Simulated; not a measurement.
# GaS/GaS (GaSe type multilayer): band gap by G0W0 on PBE, part 2 of 2

How far does one-shot GW move the PBE gap of GaS/GaS (GaSe type multilayer)?

PBE, then G0W0 on it, plane waves, PAW. Known limits of the many-body steps: not at the basis limit; coarse mesh for a sheet; no spin-orbit coupling.

So far. Step 2 (The PBE band structure): The gap is indirect, with the least direct gap 0.12 eV higher. Step 3 (G0W0 on the 6×6×1 mesh): The gap on the mesh goes from 2.11 eV to 3.10 eV, a correction of +0.99 eV. Between the two edge states, bare exchange in place of the xc potential would open the gap by 5.78 eV, and correlation takes back 4.79 eV. The start differs from the 2.08 eV found before because this mesh misses an edge.

## 4. What spin-orbit coupling does to the gap

The many-body steps leave out spin-orbit coupling, so its effect is taken from a two-component run, with twice the bands.

This step: DFT, PBE with spin-orbit coupling, plane waves, PAW; PAW set soft_1.

The input, input.yaml:

```yaml
crystal:
  lattice:
    - [3.592628867, 0.0, 0.0]
    - [-1.7963144335, 3.1113078652, 0.0]
    - [0.0, 0.0, 47.9]
  atoms:
    - { symbol: Ga, position: [0.3333333333, 0.6666666667, 0.444875124] }
    - { symbol: Ga, position: [0.3333333333, 0.6666666667, 0.393736938] }
    - { symbol: S, position: [0.6666666667, 0.3333333333, 0.467582251] }
    - { symbol: S, position: [0.6666666667, 0.3333333333, 0.3709468182] }
    - { symbol: Ga, position: [0.6666666667, 0.3333333333, 0.606263062] }
    - { symbol: Ga, position: [0.6666666667, 0.3333333333, 0.555124876] }
    - { symbol: S, position: [0.3333333333, 0.6666666667, 0.6290531818] }
    - { symbol: S, position: [0.3333333333, 0.6666666667, 0.532417749] }
  periodic: [true, true, false]
kpoints:
  mp_grid: { grid: [6, 6, 1] }
  band_path:
    path:
      - [0.0, 0.0, 0.0]
      - [0.5, 0.0, 0.0]
      - [0.3333333333, 0.3333333333, 0.0]
      - [0.1, 0.0, 0.0]
    npoints: 1
hamiltonian:
  xc: pbe
  pseudopotentials: { kind: paw_fr, paw: { folder: soft_1 } }
scf:
  occupations: { method: fixed }
  n_extra_bands: 12
magnetization:
  noncollinear: true
  spin_orbit: true
output:
  eigenvalues: true
```

On the command line:

```
$ dft run input.yaml --threads 3 --pin off --max-ram 92160MiB --backend cuda --events-out ev --progress --plain --runs-dir out --devices 1 --max-vram 13GiB
```

Numbers of over 12 decimals in the logs are rounded to 6 here.

Log:

```text
[...]
GPUs: using 1 of 1 available (devices: 1).
[...]
non-collinear run that drives no moment, with spin-orbit: no starting moment large enough to seed its density (crystal.atoms[].spin), no starting occupations that ask for one, no magnetisation constraint and no magnetic field, so the semilocal B_xc is pinned to zero
[...]
GPU FFT provider: cuFFT
GPU libraries: cuBLAS 13.8.2, cuFFT 12.4.0, cuSOLVER 12.3.4
Crystal: 8 atoms, lattice volume = 535.415 Å³
Basis set: ecut = 420 eV, 10265 PW (Γ)
Bands: 88, of which v1, the nominal top of the filled ones, is band 76 counted from 1 (75 counted from 0)
Symmetry: 12 space group operations + 12 with time reversal
[...]
k-points: 7 of 36
Projection manifold: j_resolved (fully-relativistic pseudo-atomic orbitals)
[...]
GPU buffer pool allocated for 202500 grid points (all kernels)
[...]
SCF iter   1: F=—  HF=-18746.733064 eV  |F-HF|=—  |Δ(HF+E_count)|=         —  Δρ=2.49e-2  dr2=3.76e0  dr2_m=0.00e0 (ungated)  ethr=3.10e-3  |M|=0.00e0 ∫|m|=0.00e0 μB  |m|>n=0.0e0 m-floor=0.0e0 τ_xc=0.0e0  β_m=0.30  ⟨swp⟩=7.1  Hψ=1693  notcnv=0  defer=46
[...]
spin=Noncollinear: Resta preconditioning applied to the charge; magnetization (m_x, m_y, m_z) channels mix plain (no charge-response kernel on spin).
SCF iter   2: F=—  HF=-18746.005382 eV  |F-HF|=—  |Δ(HF+E_count)|=   7.28e-1  Δρ=1.64e-2  dr2=1.15e0  dr2_m=0.00e0 (ungated)  ethr=3.10e-3  |M|=0.00e0 ∫|m|=0.00e0 μB  |m|>n=0.0e0 m-floor=0.0e0 τ_xc=0.0e0  β_m=0.46  ⟨swp⟩=2.9  Hψ=467  notcnv=0  defer=46
[...]
SCF iter  11: F=-18745.874207 eV  HF=-18745.874207 eV  |F-HF|=6.58e-9  |Δ(HF+E_count)|=   1.57e-8  Δρ=1.44e-6  dr2=9.54e-9  dr2_m=0.00e0 (ungated)  ethr=1.32e-10  |M|=0.00e0 ∫|m|=0.00e0 μB  |m|>n=0.0e0 m-floor=0.0e0 τ_xc=0.0e0  ⟨swp⟩=22.3  Hψ=1954  notcnv=0
SCF 1 converged in 11 iterations: F = -18745.874207 eV  dr2 = 9.54e-9
[...]
concurrent solve slots: 2 of 3 are kept, ahead of what memory takes: no pass of the eigensolver takes more rounds on 2
[...]
SCF converged after 11 iterations
Magnetization: |M| = 0.0000 μB,  M = (+0.0000, +0.0000, +0.0000) μB
Absolute magnetization: 0.0000 μB (∫|m|)
  site 0: m = (+0.0000, +0.0000, +0.0000) μB, |m| = 0.0000 μB  (R = 0.97 Å)
  site 1: m = (+0.0000, +0.0000, +0.0000) μB, |m| = 0.0000 μB  (R = 0.97 Å)
  site 2: m = (+0.0000, +0.0000, +0.0000) μB, |m| = 0.0000 μB  (R = 0.97 Å)
  site 3: m = (+0.0000, +0.0000, +0.0000) μB, |m| = 0.0000 μB  (R = 0.97 Å)
  site 4: m = (+0.0000, +0.0000, +0.0000) μB, |m| = 0.0000 μB  (R = 0.97 Å)
  site 5: m = (+0.0000, +0.0000, +0.0000) μB, |m| = 0.0000 μB  (R = 0.97 Å)
  site 6: m = (+0.0000, +0.0000, +0.0000) μB, |m| = 0.0000 μB  (R = 0.97 Å)
  site 7: m = (+0.0000, +0.0000, +0.0000) μB, |m| = 0.0000 μB  (R = 0.97 Å)
Free energy (F): -18745.874207 eV
[...]
Internal energy: -18745.874207 eV  (E = F + TS)
E sigma→0 (E₀):  -18745.874207 eV
Fermi energy:    -5.973274 eV
[...]
--- Band table (eV; the first three rows and the last of 7) ---
  k-point 0: bands = [... 72 lower, -6.6739, -6.6739, -5.9733, -5.9733, -3.7794, -3.7794, -3.4098, -3.4098, ... 8 higher]
  k-point 1: bands = [... 72 lower, -6.4363, -6.4363, -6.0019, -6.0019, -2.7704, -2.7704, -2.6494, -2.6494, ... 8 higher]
  k-point 2: bands = [... 72 lower, -6.7334, -6.7334, -6.6831, -6.6831, -3.6347, -3.6347, -3.3630, -3.3630, ... 8 higher]
  k-point 6: bands = [... 72 lower, -7.5424, -7.5424, -7.5226, -7.5226, -3.6708, -3.6708, -3.4063, -3.4063, ... 8 higher]
```

Wall time 14 s (1 × NVIDIA H100 80GB HBM3 (shared by 6 runs) with 3 threads of AMD EPYC 7R13 (Zen 3), shared host); peak memory 1.1 GiB.

This step gave:

* gap: 2.078 eV
* valence top at: k = (0.100, 0.000, 0.000)
* conduction bottom at: M
* least direct gap: 2.194 eV
* cell height: 47.9 Å
* thickness between outer atoms: 12.36 Å
* ionisation potential (top face): 5.946 eV
* electron affinity (top face): 3.867 eV

The gap is that of PBE.

With spin-orbit coupling the PBE gap goes from 2.079 eV to 2.078 eV, a change of −0.001 eV, read at the same corners and edge points and on the mesh. Added to the G0W0 gap, 3.070 eV (3.098 eV on the mesh, less 0.029 eV for edges off it), it gives 3.069 eV.

## 5. Summary of results

```yaml
pbe_gap: 2.08 eV, indirect
g0w0_gap_on_the_mesh: 3.10 eV, from k = Γ to k = (0.000, -0.500, 0.000)
g0w0_gap_over_the_zone_rigid_shift: 3.07 eV
with_the_spin_orbit_change: 3.07 eV
gw_settings: 6×6×1 mesh, 712 empty bands, screening to 70 eV, PAW set soft_1 files
known_limits: not at the basis limit; coarse mesh for a sheet
```

The correction moves the gap on the mesh from 2.11 eV to 3.10 eV (+0.99 eV): the valence edge shifts by −0.58 eV and the conduction edge by +0.41 eV on the run's own scale; in a sheet such absolute shifts are far from their band limit. Z is 0.76 and 0.79 at the edges, as usual for well-defined quasiparticles. The GW step took 55 s, about 8.0 times the 6.8 s of the PBE step. The run is at finite bands, cutoff and mesh; with a second rung (322 bands and 38 eV gave 2.98 eV, 750 bands and 70 eV 3.10 eV), a line in one over the bands estimates the limit at 3.19 eV on this mesh. The mesh in the plane is coarse for a sheet; gap and any exciton binding can still move on denser ones.

[Paths, hosts, dates, memory and timing lines, banners, echoed tables and standing remarks are left out of the program output.]

[Logs are printed without paths, hosts, clocks, repeated set-up lines and the standing remarks that a program may print on its own settings, such as how far it seeks lower states.]

[Runs of the session that timed out or met a known fault of the program may be left out.]

[Cells called generated may have been cut or substituted from an entry of the Crystallography Open Database or the Materials Project.]

[Hosts, paths, dates, database ids (printed as entryN), source tags and the programs' standing remarks are cut or masked in the printed files.]
